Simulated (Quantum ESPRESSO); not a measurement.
# Tuning the work function of Al(100), part 8 of 10

Which overlayers raise and which lower the work function of Al(100), and does electronegativity predict it?

Quantum ESPRESSO 7.5; plane-wave DFT, PBE, GBRV ultrasoft pseudopotentials.

So far. Step 10 (Projected density of states, Ag overlayer): The atomic orbitals miss 0.7 % of the occupied states; for empty states the projections can miss much more. Step 11 (Relaxing the ions, Au overlayer): The relaxation lowers the energy by 21 meV an atom. On the free atoms the largest force ends at 0.005 eV/Å.

## (12) SCF with pw.x, Au overlayer

Au.esm.in

```
&control
  prefix = 'Au.esm'
  outdir = './out'
  pseudo_dir = './pseudo'
  calculation = 'scf'
  tprnfor = .true.
/
&system
  ibrav = 0
  nat = 6
  ntyp = 2
  ecutwfc = 40
  ecutrho = 200
  occupations = 'smearing'
  smearing = 'mv'
  degauss = 0.02
  assume_isolated = 'esm'
  esm_bc = 'bc1'
/
&electrons
  conv_thr = 1e-07
  mixing_beta = 0.4
  electron_maxstep = 120
  mixing_mode = 'local-TF'
/
ATOMIC_SPECIES
  Al  26.9815  al_pbe_v1.uspp.F.UPF
  Au  196.9666  au_pbe_v1.uspp.F.UPF
CELL_PARAMETERS angstrom
  2.86378246380552 0.00000000000000 0.00000000000000
  0.00000000000000 2.86378246380552 0.00000000000000
  0.00000000000000 0.00000000000000 27.10000000000000
ATOMIC_POSITIONS crystal
  Al  0.000000000000 0.000000000000 -0.182800617600
  Al  0.500000000000 0.500000000000 -0.108077370300
  Al  0.000000000000 0.000000000000 -0.033354123100
  Al  0.500000000000 0.500000000000 0.041835636600
  Al  0.000000000000 0.000000000000 0.115744442700
  Au  0.500000000000 0.500000000000 0.182800617600
K_POINTS automatic
  8 8 1 0 0 0
```

Launch:

```sh
> OMP_NUM_THREADS=1 mpirun -n 4 pw.x -nk 4 -in Au.esm.in > Au.esm.out
```

Output:

```text
[banner, memory and clock lines left out]
Program PWSCF v.7.5 starts
[citation notice left out]

[...]
Message from routine setup:
[...]
bravais-lattice index     =            0
     lattice parameter (alat)  =       5.4118  a.u.
     unit-cell volume          =    1499.8435 (a.u.)^3
     number of atoms/cell      =            6
     number of atomic types    =            2
     number of electrons       =        26.00
     number of Kohn-Sham states=           17
     kinetic-energy cutoff     =      40.0000  Ry
     charge density cutoff     =     200.0000  Ry
     scf convergence threshold =      1.0E-07
     mixing beta               =       0.4000
     number of iterations used =            8  local-TF  mixing
     Exchange-correlation= SLA  PW   PBE  PBE
                           (   1   4   3   4   0   0   0)

     Effective Screening Medium Method
     Boundary Conditions: Vacuum-Slab-Vacuum
     total charge in unit cell        =   0.0000
     grid points for fit at edges     =        4

[...]
PseudoPot. # 1 for Al read from file:
     ./pseudo/al_pbe_v1.uspp.F.UPF
     Pseudo is Ultrasoft + core correction, Zval =  3.0
     Generated by new atomic code, or converted to UPF format
     Using radial grid of  893 points,  3 beta functions with:
                l(1) =   0
                l(2) =   1
                l(3) =   2
     Q(r) pseudized with  8 coefficients,  rinner =    0.900   0.900   0.900
                                                       0.900   0.900

     PseudoPot. # 2 for Au read from file:
     ./pseudo/au_pbe_v1.uspp.F.UPF
     Pseudo is Ultrasoft + core correction, Zval = 11.0
     Generated by new atomic code, or converted to UPF format
     Using radial grid of  985 points,  7 beta functions with:
                l(1) =   0
                l(2) =   0
                l(3) =   1
                l(4) =   1
                l(5) =   2
                l(6) =   2
                l(7) =   3
     Q(r) pseudized with  6 coefficients,  rinner =    1.900   1.900   1.900
                                                       1.900   1.900   1.900
                                                       1.900

     atomic species   valence    mass     pseudopotential
     Al                3.00    26.98150     Al( 1.00)
     Au               11.00   196.96660     Au( 1.00)

      8 Sym. Ops. (no inversion) found

[...]
number of k points=    15  Marzari-Vanderbilt smearing, width (Ry)=  0.0200
[...]
Dense  grid:    71623 G-vectors     FFT dimensions: (  25,  25, 240)

     Smooth grid:    51267 G-vectors     FFT dimensions: (  24,  24, 216)

     Check: negative core charge=   -0.000003

     Initial potential from superposition of free atoms

     starting charge      25.9876, renormalised to      26.0000

     negative rho (up, down):  1.849E-04 0.000E+00
     Starting wfcs are   29 randomized atomic wfcs

     per-process dynamical memory:    58.5 Mb

     Self-consistent Calculation

     iteration #  1     ecut=    40.00 Ry     beta= 0.40
     Davidson diagonalization with overlap
     ethr =  1.00E-02,  avg # of iterations =  4.6

     negative rho (up, down):  1.848E-05 0.000E+00

     total energy              =    -148.30528522 Ry
     estimated scf accuracy    <       3.49209339 Ry

     iteration #  2     ecut=    40.00 Ry     beta= 0.40
[...]
negative rho (up, down):  2.887E-07 0.000E+00

[...]
total energy              =    -148.28817959 Ry
     estimated scf accuracy    <       1.27271150 Ry

     iteration #  3     ecut=    40.00 Ry     beta= 0.40
[...]
negative rho (up, down):  3.854E-04 0.000E+00

[...]
total energy              =    -148.34462418 Ry
     estimated scf accuracy    <       0.10192384 Ry

     iteration #  4     ecut=    40.00 Ry     beta= 0.40
[...]
negative rho (up, down):  1.879E-05 0.000E+00

[...]
total energy              =    -148.47904448 Ry
     estimated scf accuracy    <       0.05327159 Ry

     iteration #  5     ecut=    40.00 Ry     beta= 0.40
[...]
total energy              =    -148.47885849 Ry
     estimated scf accuracy    <       0.04467673 Ry

     iteration #  6     ecut=    40.00 Ry     beta= 0.40
[...]
negative rho (up, down):  3.357E-07 0.000E+00

[...]
total energy              =    -148.48272857 Ry
     estimated scf accuracy    <       0.00679997 Ry

[...]
iteration # 31     ecut=    40.00 Ry     beta= 0.40
[...]
negative rho (up, down):  1.571E-04 0.000E+00

[...]
total energy              =    -148.49136428 Ry
     estimated scf accuracy    <       0.00000025 Ry

     iteration # 32     ecut=    40.00 Ry     beta= 0.40
[...]
negative rho (up, down):  1.936E-04 0.000E+00

[...]
total energy              =    -148.49135138 Ry
     estimated scf accuracy    <       0.00000023 Ry

     iteration # 33     ecut=    40.00 Ry     beta= 0.40
[...]
negative rho (up, down):  1.918E-04 0.000E+00

[...]
total energy              =    -148.49135040 Ry
     estimated scf accuracy    <       0.00000014 Ry

     iteration # 34     ecut=    40.00 Ry     beta= 0.40
[...]
negative rho (up, down):  2.094E-04 0.000E+00

[...]
End of self-consistent calculation

          k = 0.0000 0.0000 0.0000 (  6479 PWs)   bands (ev):

   -15.5999 -14.9550 -13.7738 -12.3525 -11.0826 -10.9365  -9.2922  -8.5438
    -8.5438  -7.7939  -7.4929  -5.7834  -3.3051  -1.1931  -0.5040  -0.3576
     1.1586

          k = 0.0000 0.1250 0.0000 (  6455 PWs)   bands (ev):

   -15.3188 -14.6731 -13.4848 -12.0562 -10.9348 -10.6605  -9.1256  -8.8947
    -8.5159  -7.9859  -7.2322  -5.3729  -3.0129  -2.2630  -1.5175  -0.9174
    -0.2459

[...]
the Fermi energy is    -4.6162 ev

!    total energy              =    -148.49134315 Ry
     estimated scf accuracy    <       0.00000004 Ry
     smearing contrib. (-TS)   =      -0.00005963 Ry
     internal energy E=F+TS    =    -148.49128352 Ry

     The total energy is F=E-TS. E is the sum of the following terms:
     one-electron contribution =    2258.27504364 Ry
     hartree contribution      =   -1123.20062785 Ry
     xc contribution           =     -83.53936779 Ry
     ewald contribution        =   -1200.02633151 Ry

     convergence has been achieved in  34 iterations

     negative rho (up, down):  2.094E-04 0.000E+00

     Forces acting on atoms (cartesian axes, Ry/au):

     atom    1 type  1   force =     0.00000000    0.00000000   -0.00444644
     atom    2 type  1   force =     0.00000000    0.00000000    0.00379750
     atom    3 type  1   force =     0.00000000    0.00000000    0.00082114
     atom    4 type  1   force =     0.00000000    0.00000000   -0.00009185
     atom    5 type  1   force =     0.00000000    0.00000000   -0.00013262
     atom    6 type  2   force =     0.00000000    0.00000000   -0.00023909

     Total force =     0.005912     Total SCF correction =     0.000448

[...]
```

Elapsed: 57 s, on 4 MPI ranks of Arm Neoverse V1, shared host; peak memory 0.78 GiB; 3.8 min of CPU time.

Numbers from this step:

```
free energy                                                    : -2020.3276 eV
Fermi energy                                                   : -4.616 eV
vacuum line at the lower end of the cell, over the Fermi level : 4.374 eV
vacuum line at the upper end of the cell, over the Fermi level : 4.858 eV
```

The potential energy, planar mean oscillates, so the rows of the table below give means over windows of 2.03 Å about each position, cut where the curve ends. Its maxima inside the range that stand out by 2 % of the span (Å: eV): -4.0: -2.00, -1.9: -1.98, 0.1: -1.88, 2.1: -2.14, 5.0: -1.90. Its minima: -5.0: -11.8, -2.9: -12.0, -0.9: -11.9, 1.1: -12.1, 3.2: -12.4, 5.3: -2.40.

Electrostatic potential energy of an electron; zero at the Fermi level. Table of potential energy, planar mean by z; means over each step:

z (Å), potential energy, planar mean (eV) and a bar from the least value:
```
   -12.54        4.4 #############################
   -10.51        4.4 #############################
    -8.48        4.4 #############################
    -6.45        1.8 ######################
    -4.42       -6.7 #
    -2.39       -6.8 #
    -0.36       -6.7 #
     1.67       -6.9 
     3.70       -7.1 
     5.73        0.3 ##################
     7.76        4.8 ##############################
     9.79        4.9 ##############################
    11.82        4.9 ##############################
```

The covered face stands at 4.86 eV against 4.20 eV when clean.

Inside the slab this potential holds the local part of the pseudopotentials, which can be repulsive at the nuclei; only its value in the vacuum has a meaning of its own.

## (13) Projections on atomic orbitals, Au overlayer

Au.pdos.in

```
&projwfc
  prefix = 'Au.esm'
  outdir = './out'
  filpdos = 'Au.pdos'
  Emin = -12.616
  Emax = -0.616
  DeltaE = 0.1
  ngauss = 0
  degauss = 0.01
/
```

Launch:

```sh
> OMP_NUM_THREADS=1 mpirun -n 4 projwfc.x -in Au.pdos.in > Au.pdos.out
```

Output:

```text
[banner, memory and clock lines left out]
Program PROJWFC v.7.5 starts

          URL

     ./out/Au.esm.save/

     IMPORTANT: XC functional enforced from input :
     Exchange-correlation= PBE
                           (   1   4   3   4   0   0   0)
     Any further DFT definition will be discarded
     Please, verify this is what you really want

     Check: negative core charge=   -0.000003

     negative rho (up, down):  2.094E-04 0.000E+00

     Gaussian broadening (read from input): ngauss,degauss=   0    0.010000

     Calling projwave ....
     one sub-group per band group will be used

     linear algebra parallelized on   4 procs

  Problem Sizes
  natomwfc =           29
  nx       =           15
  nbnd     =           17
  nkstot   =           15
  npwx     =         1720
  nkb      =           70

     Atomic states used for projection
     (read from pseudopotential files):

     state #   1: atom   1 (Al ), wfc  1 (l=0 m= 1)
     state #   2: atom   1 (Al ), wfc  2 (l=1 m= 1)
     state #   3: atom   1 (Al ), wfc  2 (l=1 m= 2)
     state #   4: atom   1 (Al ), wfc  2 (l=1 m= 3)
     state #   5: atom   2 (Al ), wfc  1 (l=0 m= 1)
     state #   6: atom   2 (Al ), wfc  2 (l=1 m= 1)
     state #   7: atom   2 (Al ), wfc  2 (l=1 m= 2)
     state #   8: atom   2 (Al ), wfc  2 (l=1 m= 3)
     state #   9: atom   3 (Al ), wfc  1 (l=0 m= 1)
     state #  10: atom   3 (Al ), wfc  2 (l=1 m= 1)
     state #  11: atom   3 (Al ), wfc  2 (l=1 m= 2)
     state #  12: atom   3 (Al ), wfc  2 (l=1 m= 3)
     state #  13: atom   4 (Al ), wfc  1 (l=0 m= 1)
     state #  14: atom   4 (Al ), wfc  2 (l=1 m= 1)
     state #  15: atom   4 (Al ), wfc  2 (l=1 m= 2)
     state #  16: atom   4 (Al ), wfc  2 (l=1 m= 3)
     state #  17: atom   5 (Al ), wfc  1 (l=0 m= 1)
     state #  18: atom   5 (Al ), wfc  2 (l=1 m= 1)
     state #  19: atom   5 (Al ), wfc  2 (l=1 m= 2)
     state #  20: atom   5 (Al ), wfc  2 (l=1 m= 3)
     state #  21: atom   6 (Au ), wfc  1 (l=2 m= 1)
     state #  22: atom   6 (Au ), wfc  1 (l=2 m= 2)
     state #  23: atom   6 (Au ), wfc  1 (l=2 m= 3)
     state #  24: atom   6 (Au ), wfc  1 (l=2 m= 4)
     state #  25: atom   6 (Au ), wfc  1 (l=2 m= 5)
     state #  26: atom   6 (Au ), wfc  2 (l=0 m= 1)
     state #  27: atom   6 (Au ), wfc  3 (l=1 m= 1)
     state #  28: atom   6 (Au ), wfc  3 (l=1 m= 2)
     state #  29: atom   6 (Au ), wfc  3 (l=1 m= 3)

[... projections of each state ...]
Lowdin Charges:

     Atom #   1: total charge =   2.9534, s =  1.1020,
     Atom #   1: total charge =   2.9534, p =  1.8514, pz=  0.5905, px=  0.6304, py=  0.6304,
     Atom #   1: total charge =   2.9534, d =  0.0000, dz2=  0.0000, dxz=  0.0000, dyz=  0.0000, dx2-y2=  0.0000, dxy=  0.0000,
     Atom #   2: total charge =   2.9478, s =  0.9124,
     Atom #   2: total charge =   2.9478, p =  2.0354, pz=  0.6843, px=  0.6756, py=  0.6756,
     Atom #   2: total charge =   2.9478, d =  0.0000, dz2=  0.0000, dxz=  0.0000, dyz=  0.0000, dx2-y2=  0.0000, dxy=  0.0000,
     Atom #   3: total charge =   2.9806, s =  0.9538,
     Atom #   3: total charge =   2.9806, p =  2.0268, pz=  0.6595, px=  0.6837, py=  0.6837,
     Atom #   3: total charge =   2.9806, d =  0.0000, dz2=  0.0000, dxz=  0.0000, dyz=  0.0000, dx2-y2=  0.0000, dxy=  0.0000,
     Atom #   4: total charge =   2.9230, s =  0.9214,
     Atom #   4: total charge =   2.9230, p =  2.0015, pz=  0.6652, px=  0.6682, py=  0.6682,
     Atom #   4: total charge =   2.9230, d =  0.0000, dz2=  0.0000, dxz=  0.0000, dyz=  0.0000, dx2-y2=  0.0000, dxy=  0.0000,
     Atom #   5: total charge =   2.7265, s =  0.7635,
     Atom #   5: total charge =   2.7265, p =  1.9630, pz=  0.6920, px=  0.6355, py=  0.6355,
     Atom #   5: total charge =   2.7265, d =  0.0000, dz2=  0.0000, dxz=  0.0000, dyz=  0.0000, dx2-y2=  0.0000, dxy=  0.0000,
     Atom #   6: total charge =  11.2314, s =  0.6815,
     Atom #   6: total charge =  11.2314, p =  0.9432, pz=  0.2283, px=  0.3574, py=  0.3574,
     Atom #   6: total charge =  11.2314, d =  9.6067, dz2=  1.9487, dxz=  1.9188, dyz=  1.9188, dx2-y2=  1.8784, dxy=  1.9420,
     Spilling Parameter:   0.0091

Note: The following floating-point exceptions are signalling: IEEE_DIVIDE_BY_ZERO IEEE_UNDERFLOW_FLAG
Note: The following floating-point exceptions are signalling: IEEE_DIVIDE_BY_ZERO IEEE_UNDERFLOW_FLAG
Note: The following floating-point exceptions are signalling: IEEE_DIVIDE_BY_ZERO IEEE_UNDERFLOW_FLAG
Note: The following floating-point exceptions are signalling: IEEE_DIVIDE_BY_ZERO IEEE_UNDERFLOW_FLAG
```

The job ended after 1.1 s (4 MPI ranks; peak memory 0.14 GiB; 4.3 s of CPU time).

Read from the output:

```
spilling of the projection : 0.0091
```

Projected DOS an atom over height of the atomic layer and energy from the Fermi level. Columns are the atomic layers from the bottom up.

Values in states/eV, 22 rows by 6 columns, each cell a mean:
```
0.57 0.23 0.36 0.19 0.44 0.14
0.20 0.25 0.22 0.28 0.15 0.29
0.64 0.45 0.43 0.49 0.46 0.51
0.45 0.46 0.20 0.45 0.36 0.41
0.64 0.35 0.58 0.33 0.41 0.37
0.36 0.36 0.43 0.37 0.26 0.29
0.50 0.26 0.42 0.25 0.39 0.28
0.62 0.42 0.31 0.42 0.35 0.49
0.27 0.20 0.20 0.21 0.15 0.30
0.59 0.51 0.45 0.56 0.31 0.60
0.37 0.37 0.28 0.41 0.26 1.04
0.29 0.27 0.42 0.25 0.18 1.79
0.35 0.41 0.48 0.41 0.18 3.90
0.31 0.22 0.19 0.34 0.18 3.54
0.29 0.25 0.20 0.31 0.15 3.09
0.23 0.32 0.32 0.29 0.20 1.79
0.26 0.30 0.30 0.24 0.45 2.74
0.22 0.37 0.36 0.31 0.31 2.06
0.22 0.20 0.20 0.24 0.33 1.14
0.21 0.32 0.27 0.24 0.42 0.97
0.09 0.16 0.13 0.16 0.27 0.30
0.24 0.37 0.28 0.20 0.26 0.28
```
Columns: height of the atomic layer (Å) from -4.95 to 4.95 (not evenly spaced); rows upwards: energy from the Fermi level (eV) from -8.00 to 1.40.

The atomic orbitals miss 0.9 % of the occupied states; for empty states the projections can miss much more.

(Part 8 of 10 ends here.)

[Logs are printed without paths, hosts, clocks, repeated set-up lines and the standing remarks that a program may print on its own settings, such as how far it seeks lower states.]

[Hosts, paths, dates, database ids (printed as entryN), source tags and the programs' standing remarks are cut or masked in the printed files.]

[Maps of the electrostatic potential energy from the unnamed code leave out the sawtooth potential of an applied field or a dipole correction, so their vacuum need not be flat; planar profiles and work functions include it.]
